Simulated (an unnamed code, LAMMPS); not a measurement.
# In2O3 with crystalline order left by the classical run (100 atoms) in motion, part 2 of 3

Wanted: a short trajectory of In2O3 with crystalline order left by the classical run (100 atoms) with its pair distributions.

unnamed code; Kohn-Sham DFT, RPBE, PAW (set soft_2), plane waves.

The cell: 40 In and 60 O. The quench rate of 20 K/ps is orders of magnitude faster than experiment. The starting topology of bonds comes from the classical model. Only the Γ point is sampled, in a cell whose shortest periodic width is 11 Å.

So far. Step 3 (Single point at the start): Neighbours are counted within 2.77 Å (O-In).

### Step 4. Dynamics started at 900 K

A Nosé–Hoover thermostat steers the temperature while disturbing the dynamics little. The time step is 1.0 fs.

Contents of input.yaml:

```yaml
crystal:
  lattice:
    - [11.2005, 0.0, 0.0]
    - [0.0, 11.2005, 0.0]
    - [0.0, 0.0, 11.2005]
  atoms:
    [... the 100 atom lines of step 3 ...]
kpoints:
  mp_grid: { grid: [1, 1, 1] }
hamiltonian:
  xc: rpbe
scf:
  occupations: { method: fermi_dirac, width: 0.025 }
output:
  forces: true
  stress: true
md:
  timestep: 1.0
  n_steps: 90
  ensemble: nvt_nose_hoover
  temperature: 900
  initial_velocities: maxwell_boltzmann
  seed: 3575
```

On the command line:

```console
$ dft run input.yaml --threads 4 --pin off --max-ram 8192MiB --backend cpu --events-out ev --progress --plain --runs-dir out
```

Numbers of over 12 decimals in the logs are rounded to 6 here.

What it wrote:

```text
Warning: md: disabling space-group detection — thermal motion breaks the input geometry's symmetry, so no spatial operation reduces the k-mesh or symmetrises the density; time reversal is kept, so that k and −k are solved as one point where they differ and the mesh holds both, and exact exchange and, on two spinor components, a DFT+U term hold to it where the run has them: [...]
Warning: output.stress: scf.convergence.dr2_threshold = 1e-7 eV (the SCF's general default) is looser than the 1e-8 eV advised for a printed stress (1e-10 eV for each atom of the cell: 100). What an SCF threshold leaves in a stress goes as its square root, and in the free energy as the threshold itself, and one threshold admits the most on a small cell: [...]
[...]
Crystal: 100 atoms, lattice volume = 1405.116 Å³
Basis set: ecut = 420 eV, 27609 PW (Γ), exchange–correlation on 150×150×150 points (8 copies of the dense FFT grid, shifted against one another)
Bands: 540, of which v1, the nominal top of the filled ones, is band 440 counted from 1 (439 counted from 0)
Symmetry: 1 space group operations
k-points: 1
[...]
SCF iter   1: F=—  HF=-258395.599252 eV  |F-HF|=—  |Δ(HF+E_count)|=         —  Δρ=5.76e-3  dr2=4.45e-1  ethr=1.77e-3  ⟨swp⟩=6.0  Hψ=1988  notcnv=0  defer=3
[...]
SCF iter  11: F=-258395.505306 eV  HF=-258395.505306 eV  |F-HF|=5.31e-8  |Δ(HF+E_count)|=   4.29e-7  Δρ=1.59e-6  dr2=3.86e-8  ethr=1.14e-11  ⟨swp⟩=4.0  Hψ=1566  notcnv=0
SCF 1 converged in 11 iterations: F = -258395.505306 eV  dr2 = 3.86e-8
[...]
md step     0: t =     0.00 fs  T =   900.0 K  F+E_penalty+E_count = -258395.50530618 eV  E_kin = 11.517066 eV  conserved = -258383.98824028 eV  P_inst = 3.9685 GPa  (11 SCF iters)
[... from here on, the SCF cycles and remarks between the steps are left out ...]
md step     1: t =     1.00 fs  T =   899.4 K  F+E_penalty+E_count = -258395.49737858 eV  E_kin = 11.509172 eV  conserved = -258383.98820632 eV  P_inst = 3.9250 GPa  (9 SCF iters)
md step     2: t =     2.00 fs  T =   892.9 K  F+E_penalty+E_count = -258395.41368017 eV  E_kin = 11.425643 eV  conserved = -258383.98804133 eV  P_inst = 3.8962 GPa  (9 SCF iters)
md step     3: t =     3.00 fs  T =   880.6 K  F+E_penalty+E_count = -258395.25677707 eV  E_kin = 11.269056 eV  conserved = -258383.98774828 eV  P_inst = 3.8817 GPa  (9 SCF iters)
md step     4: t =     4.00 fs  T =   863.0 K  F+E_penalty+E_count = -258395.03130875 eV  E_kin = 11.044076 eV  conserved = -258383.98733285 eV  P_inst = 3.8807 GPa  (9 SCF iters)
md step     5: t =     5.00 fs  T =   840.6 K  F+E_penalty+E_count = -258394.74388734 eV  E_kin = 10.757343 eV  conserved = -258383.98680573 eV  P_inst = 3.8918 GPa  (4 SCF iters)
md step     6: t =     6.00 fs  T =   814.1 K  F+E_penalty+E_count = -258394.40292990 eV  E_kin = 10.417307 eV  conserved = -258383.98618264 eV  P_inst = 3.9132 GPa  (3 SCF iters)
md step     7: t =     7.00 fs  T =   784.1 K  F+E_penalty+E_count = -258394.01841708 eV  E_kin = 10.033978 eV  conserved = -258383.98548167 eV  P_inst = 3.9429 GPa  (3 SCF iters)
md step     8: t =     8.00 fs  T =   751.6 K  F+E_penalty+E_count = -258393.60157408 eV  E_kin = 9.618611 eV  conserved = -258383.98472423 eV  P_inst = 3.9786 GPa  (3 SCF iters)
md step     9: t =     9.00 fs  T =   717.6 K  F+E_penalty+E_count = -258393.16447617 eV  E_kin = 9.183296 eV  conserved = -258383.98393924 eV  P_inst = 4.0177 GPa  (4 SCF iters)
md step    10: t =    10.00 fs  T =   683.0 K  F+E_penalty+E_count = -258392.71959027 eV  E_kin = 8.740504 eV  conserved = -258383.98316036 eV  P_inst = 4.0575 GPa  (9 SCF iters)
md step    11: t =    11.00 fs  T =   648.8 K  F+E_penalty+E_count = -258392.27926982 eV  E_kin = 8.302584 eV  conserved = -258383.98242225 eV  P_inst = 4.0956 GPa  (4 SCF iters)
md step    12: t =    12.00 fs  T =   615.9 K  F+E_penalty+E_count = -258391.85523232 eV  E_kin = 7.881243 eV  conserved = -258383.98175694 eV  P_inst = 4.1294 GPa  (3 SCF iters)
md step    13: t =    13.00 fs  T =   585.1 K  F+E_penalty+E_count = -258391.45805415 eV  E_kin = 7.487047 eV  conserved = -258383.98119125 eV  P_inst = 4.1570 GPa  (3 SCF iters)
md step    14: t =    14.00 fs  T =   557.1 K  F+E_penalty+E_count = -258391.09671929 eV  E_kin = 7.128967 eV  conserved = -258383.98074821 eV  P_inst = 4.1766 GPa  (3 SCF iters)
md step    15: t =    15.00 fs  T =   532.5 K  F+E_penalty+E_count = -258390.77825805 eV  E_kin = 6.814027 eV  conserved = -258383.98044336 eV  P_inst = 4.1868 GPa  (4 SCF iters)
md step    16: t =    16.00 fs  T =   511.6 K  F+E_penalty+E_count = -258390.50750284 eV  E_kin = 6.547065 eV  conserved = -258383.98028270 eV  P_inst = 4.1871 GPa  (2 SCF iters)
md step    17: t =    17.00 fs  T =   494.7 K  F+E_penalty+E_count = -258390.28697702 eV  E_kin = 6.330618 eV  conserved = -258383.98026625 eV  P_inst = 4.1770 GPa  (4 SCF iters)
md step    18: t =    18.00 fs  T =   481.8 K  F+E_penalty+E_count = -258390.11692075 eV  E_kin = 6.164954 eV  conserved = -258383.98038567 eV  P_inst = 4.1570 GPa  (3 SCF iters)
md step    19: t =    19.00 fs  T =   472.6 K  F+E_penalty+E_count = -258389.99544368 eV  E_kin = 6.048224 eV  conserved = -258383.98062256 eV  P_inst = 4.1280 GPa  (3 SCF iters)
md step    20: t =    20.00 fs  T =   467.1 K  F+E_penalty+E_count = -258389.91878539 eV  E_kin = 5.976724 eV  conserved = -258383.98095185 eV  P_inst = 4.0912 GPa  (9 SCF iters)
md step    21: t =    21.00 fs  T =   464.6 K  F+E_penalty+E_count = -258389.88165525 eV  E_kin = 5.945220 eV  conserved = -258383.98135028 eV  P_inst = 4.0484 GPa  (4 SCF iters)
md step    22: t =    22.00 fs  T =   464.8 K  F+E_penalty+E_count = -258389.87762077 eV  E_kin = 5.947338 eV  conserved = -258383.98179390 eV  P_inst = 4.0014 GPa  (3 SCF iters)
md step    23: t =    23.00 fs  T =   467.0 K  F+E_penalty+E_count = -258389.89951398 eV  E_kin = 5.975971 eV  conserved = -258383.98225629 eV  P_inst = 3.9524 GPa  (4 SCF iters)
[...]
md step    83: t =    83.00 fs  T =   510.5 K  F+E_penalty+E_count = -258389.31224003 eV  E_kin = 6.532217 eV  conserved = -258383.98287687 eV  P_inst = 4.2746 GPa  (3 SCF iters)
md step    84: t =    84.00 fs  T =   511.6 K  F+E_penalty+E_count = -258389.30491763 eV  E_kin = 6.547095 eV  conserved = -258383.98279701 eV  P_inst = 4.3127 GPa  (3 SCF iters)
md step    85: t =    85.00 fs  T =   512.9 K  F+E_penalty+E_count = -258389.29877985 eV  E_kin = 6.562882 eV  conserved = -258383.98273207 eV  P_inst = 4.3510 GPa  (3 SCF iters)
md step    86: t =    86.00 fs  T =   514.2 K  F+E_penalty+E_count = -258389.29474123 eV  E_kin = 6.580509 eV  conserved = -258383.98268507 eV  P_inst = 4.3890 GPa  (2 SCF iters)
md step    87: t =    87.00 fs  T =   515.8 K  F+E_penalty+E_count = -258389.29343668 eV  E_kin = 6.600629 eV  conserved = -258383.98265905 eV  P_inst = 4.4264 GPa  (4 SCF iters)
md step    88: t =    88.00 fs  T =   517.6 K  F+E_penalty+E_count = -258389.29521822 eV  E_kin = 6.623618 eV  conserved = -258383.98265299 eV  P_inst = 4.4629 GPa  (3 SCF iters)
md step    89: t =    89.00 fs  T =   519.6 K  F+E_penalty+E_count = -258389.30018296 eV  E_kin = 6.649604 eV  conserved = -258383.98265918 eV  P_inst = 4.4983 GPa  (3 SCF iters)
md step    90: t =    90.00 fs  T =   521.9 K  F+E_penalty+E_count = -258389.30822830 eV  E_kin = 6.678517 eV  conserved = -258383.98266976 eV  P_inst = 4.5325 GPa  (8 SCF iters)
SCF converged after 8 iterations
Free energy (F): -258389.308228 eV
[...]
Internal energy: -258389.308222 eV  (E = F + TS)
E sigma→0 (E₀):  -258389.308225 eV
Entropy (-TS):   -0.000006 eV (-0.000 meV/atom)
Fermi energy:    8.203964 eV
[...]
--- Forces (eV/Å), atoms counted from 1 ---
  atom   1  In     0.64808352     0.29273969     1.78371944
  atom   2  In    -0.32742164     0.40879610    -0.21013248
  atom   3  In    -0.66300814    -1.56854127     0.42770160
  atom   4  In    -0.61939371     0.38184165    -0.06223835
  atom   5  In    -0.84046662     0.72942998     1.18199973
  atom   6  In    -1.12328951    -0.79079681    -0.05909268
  atom   7  In    -0.86774115    -1.75033610    -0.30892902
  atom   8  In    -2.13750391     0.20464694     1.22535855
  atom   9  In     1.29072318    -0.31571458     0.61091899
  atom  10  In     0.84328029    -1.25925942     0.04599812
  atom  11  In    -0.27915864     0.30525836     0.37177682
  atom  12  In     1.63971139    -0.07756572     0.56256232
  atom  13  In    -1.06438727    -0.72425784     0.02040191
  atom  14  In     1.47829012    -0.61999914     0.08622406
[...]
atom  99  O      1.25471277    -0.88657551    -0.74446355
  atom 100  O      0.50844309    -0.60995227     0.13916999
  max |Σ_I F_I| component: 4.35e-5 eV/Å
--- Stress (GPa, compression-positive) ---
        1.360301       0.464453       0.414033
        0.464453       5.190435      -2.868886
        0.414032      -2.868886       5.508499
  P = ⅓ Tr σ = 4.0197 GPa (40.197 kbar)
--- MD trajectory: 90 steps, t = 0.0 → 90.0 fs ---
  final state: T = 521.9 K   F+E_penalty+E_count = -258389.30822830 eV   E_kin = 6.678517 eV
  conserved energy: peak-to-peak 7.974e-3 eV (7.974e-5 eV/atom) over 90.0 fs
```

It took 18 min on 4 threads of Arm Neoverse V2, shared host; peak memory 2.4 GiB; 72 min of CPU time.

The program notes that the SCF threshold is loose for the stress and it switched symmetry off.

Rows from the run:

| time (fs) | T (K) | potential (meV/atom) | conserved (meV/atom) |
| --- | --- | --- | --- |
| 0.0 | 900 | 0.0 | 0.00 |
| 6.0 | 814 | 11.0 | 0.02 |
| 12.0 | 616 | 36.5 | 0.06 |
| 18.0 | 482 | 53.9 | 0.08 |
| 24.0 | 471 | 55.7 | 0.06 |
| 30.0 | 495 | 53.2 | 0.04 |
| 36.0 | 474 | 56.7 | 0.04 |
| 42.0 | 419 | 64.6 | 0.06 |
| 48.0 | 391 | 69.3 | 0.06 |
| 54.0 | 404 | 68.8 | 0.05 |
| 60.0 | 423 | 67.6 | 0.05 |
| 66.0 | 445 | 66.3 | 0.06 |
| 72.0 | 477 | 63.6 | 0.05 |
| 78.0 | 502 | 61.8 | 0.05 |
| 84.0 | 512 | 62.0 | 0.05 |
| 90.0 | 522 | 62.0 | 0.06 |

Mean square displacement from the first frame to the last: In 0.050 Å², O 0.044 Å².

Mean square displacement against time lag:

| time lag (fs) | In (Å²) | O (Å²) |
| --- | --- | --- |
| 1.0 | 1.5e-5 | 6.4e-5 |
| 2.0 | 5.9e-5 | 2.5e-4 |
| 4.0 | 2.3e-4 | 1.0e-3 |
| 6.0 | 5.2e-4 | 0.00219 |
| 8.0 | 9.2e-4 | 0.00378 |
| 10.0 | 0.00143 | 0.00573 |
| 12.0 | 0.00204 | 0.00797 |
| 13.0 | 0.00237 | 0.00918 |
| 15.0 | 0.00312 | 0.0118 |
| 17.0 | 0.00396 | 0.0145 |
| 19.0 | 0.00487 | 0.0173 |
| 21.0 | 0.00586 | 0.0201 |
| 23.0 | 0.00691 | 0.0230 |
| 24.0 | 0.00746 | 0.0244 |
| 26.0 | 0.00860 | 0.0272 |
| 28.0 | 0.00978 | 0.0299 |
| 30.0 | 0.0110 | 0.0324 |
| 32.0 | 0.0122 | 0.0348 |
| 34.0 | 0.0135 | 0.0369 |
| 35.0 | 0.0142 | 0.0380 |
| 37.0 | 0.0155 | 0.0398 |
| 39.0 | 0.0168 | 0.0414 |
| 41.0 | 0.0181 | 0.0428 |
| 43.0 | 0.0194 | 0.0440 |
| 45.0 | 0.0207 | 0.0450 |

Over the second half of 90 fs the temperature averages 455 K, rising from about 396 to 513 K (means over the first and last quarter of that half). The conserved energy stays within 0.080 meV/atom, peak to peak. From first frame to last In has the largest mean square displacement, 0.050 Å² at the end; the farthest move is 0.53 Å. The mean temperature of 455 K lies well off the 900 K of the input, so the thermostat hasn't yet brought the run to equilibrium. The count of bonds goes from 227 in the first frame to 229 in the last, by one set of cutoffs: 4 pairs passed out of them and 6 came within. The run spans 0.09 ps, too short for its means to be equilibrium values.

### Step 5. Local order late in the run

The g(r) is a mean over the second half; what follows it is taken at the last frame.

Bonds before and after, by the cutoffs listed below:

| pair | bonds before | bonds after | mean before (Å) | mean after (Å) | spread before (Å) | spread after (Å) |
| --- | --- | --- | --- | --- | --- | --- |
| O-In | 227 | 229 | 2.221 | 2.243 | 0.118 | 0.167 |

Density 6.56 g/cm³, 14.05 Å³ an atom.

Mean of 17 frames. Pair distribution functions g(r), in bins of 0.1 Å:

| r (Å) | total | O-O | O-In | In-In |
| --- | --- | --- | --- | --- |
| 1.85 | 0.00 | 0.00 | 0.00 | 0.00 |
| 1.95 | 0.27 | 0.00 | 0.56 | 0.00 |
| 2.05 | 2.07 | 0.00 | 4.31 | 0.00 |
| 2.15 | 3.01 | 0.00 | 6.28 | 0.00 |
| 2.25 | 2.28 | 0.00 | 4.74 | 0.00 |
| 2.35 | 1.48 | 0.00 | 3.09 | 0.00 |
| 2.45 | 0.58 | 0.00 | 1.22 | 0.00 |
| 2.55 | 0.35 | 0.02 | 0.72 | 0.00 |
| 2.65 | 0.30 | 0.22 | 0.45 | 0.00 |
| 2.75 | 0.36 | 0.76 | 0.18 | 0.00 |
| 2.85 | 0.75 | 1.95 | 0.10 | 0.00 |
| 2.95 | 0.85 | 2.18 | 0.09 | 0.13 |
| 3.05 | 1.32 | 3.07 | 0.11 | 0.98 |
| 3.15 | 1.58 | 3.33 | 0.07 | 2.17 |
| 3.25 | 1.69 | 3.30 | 0.08 | 2.90 |
| 3.35 | 1.32 | 2.36 | 0.20 | 2.34 |
| 3.45 | 1.15 | 1.91 | 0.35 | 1.83 |
| 3.55 | 0.97 | 1.28 | 0.38 | 2.05 |
| 3.65 | 0.86 | 0.56 | 0.69 | 2.07 |
| 3.75 | 1.06 | 0.42 | 1.27 | 1.85 |
| 3.85 | 1.00 | 0.25 | 1.49 | 1.23 |
| 3.95 | 1.05 | 0.21 | 1.34 | 2.05 |
| 4.05 | 1.04 | 0.24 | 1.26 | 2.17 |
| 4.15 | 0.77 | 0.30 | 1.08 | 0.87 |
| 4.25 | 0.90 | 0.67 | 1.07 | 0.88 |
| 4.35 | 0.67 | 0.78 | 0.67 | 0.44 |
| 4.45 | 0.75 | 0.80 | 0.76 | 0.60 |
| 4.55 | 0.68 | 0.64 | 0.74 | 0.59 |
| 4.65 | 0.80 | 0.56 | 1.09 | 0.49 |
| 4.75 | 0.88 | 0.48 | 1.37 | 0.28 |
| 4.85 | 1.00 | 0.44 | 1.61 | 0.46 |
| 4.95 | 1.12 | 0.40 | 1.86 | 0.52 |
| 5.05 | 1.23 | 0.59 | 1.90 | 0.63 |
| 5.15 | 1.20 | 0.82 | 1.74 | 0.42 |
| 5.25 | 1.21 | 1.26 | 1.40 | 0.54 |
| 5.35 | 1.25 | 1.69 | 1.11 | 0.65 |
| 5.45 | 1.19 | 2.03 | 0.80 | 0.49 |
| 5.55 | 1.09 | 1.97 | 0.59 | 0.58 |

Bonds by pair of elements; cutoffs follow the first minimum of g(r), held within bounds set by covalent radii, and pairs that aren't listed don't count as bonded:

| pair A-B | cutoff (Å) | bonds | mean length (Å) | spread (Å) | shortest (Å) | B about A | A about B |
| --- | --- | --- | --- | --- | --- | --- | --- |
| O-In | 2.77 | 229 | 2.24 | 0.167 | 1.95 | 3.82 | 5.72 |

How many atoms have how many bonded neighbours:

| element | mean | 3 | 4 | 5 | 6 |
| --- | --- | --- | --- | --- | --- |
| In | 5.72 | 0 | 2 | 7 | 31 |
| O | 3.82 | 16 | 39 | 5 | 0 |

Bond angles, per cent of each kind in bins of 5°:

| angle (°) | O-In-O | In-O-In |
| --- | --- | --- |
| 65–70 | 0.9 | 0.0 |
| 70–75 | 4.0 | 0.3 |
| 75–80 | 10.1 | 1.2 |
| 80–85 | 16.6 | 4.2 |
| 85–90 | 11.5 | 8.4 |
| 90–95 | 11.0 | 13.6 |
| 95–100 | 8.2 | 13.9 |
| 100–105 | 6.6 | 9.3 |
| 105–110 | 5.7 | 6.0 |
| 110–115 | 3.3 | 5.4 |
| 115–120 | 2.0 | 7.8 |
| 120–125 | 0.4 | 6.3 |
| 125–130 | 0.0 | 6.9 |
| 130–135 | 0.4 | 5.4 |
| 135–140 | 0.2 | 3.3 |
| 140–145 | 0.5 | 3.6 |
| 145–150 | 0.9 | 1.8 |
| 150–155 | 2.4 | 0.6 |
| 155–160 | 5.1 | 0.0 |
| 160–165 | 4.4 | 0.6 |
| 165–170 | 2.9 | 0.6 |
| 170–175 | 2.6 | 0.6 |
| 175–180 | 0.4 | 0.0 |

Bond angles (no mean is given where the spread exceeds 20°):

| angle | count | mean (°) | spread (°) |
| --- | --- | --- | --- |
| O-In-O | 547 | - | - |
| In-O-In | 332 | 109 | 19.6 |

Bond length by coordination (bonds to H left out):

| element | coordination | atoms | mean bond length (Å) |
| --- | --- | --- | --- |
| In | 4 | 2 | 2.11 |
| In | 5 | 7 | 2.21 |
| In | 6 | 31 | 2.25 |
| O | 3 | 16 | 2.10 |
| O | 4 | 39 | 2.26 |
| O | 5 | 5 | 2.42 |

Rings of the network by King's shortest-path rule, up to 12 atoms, one path for each pair of neighbours; H, halogens, alkali and alkaline-earth atoms are left out, and the last column divides by all other atoms, bonded or not:

| ring size (atoms) | rings | per network atom |
| --- | --- | --- |
| 4 | 99 | 0.99 |
| 6 | 230 | 2.3 |
| 8 | 56 | 0.56 |

For some of the pairs, g(r) has its first main peak near 3.2 Å (O-O), 2.2 Å (O-In) and 3.2 Å (In-In). With the cutoffs above, 78 % of In atoms have 6 and 65 % of O atoms have 4 bonded neighbours. Bonds at O atoms with 3 neighbours average 2.10 Å, against 2.42 Å at those with 5. Rings of 6 atoms are the most common (60 % of those counted); sizes run from 4 to 8.

(Continued in part 3 of 3.)

[Logs are printed without paths, hosts, clocks, repeated set-up lines and the standing remarks that a program may print on its own settings, such as how far it seeks lower states.]

[Hosts, paths, dates, database ids (printed as entryN), source tags and the programs' standing remarks are cut or masked in the printed files.]
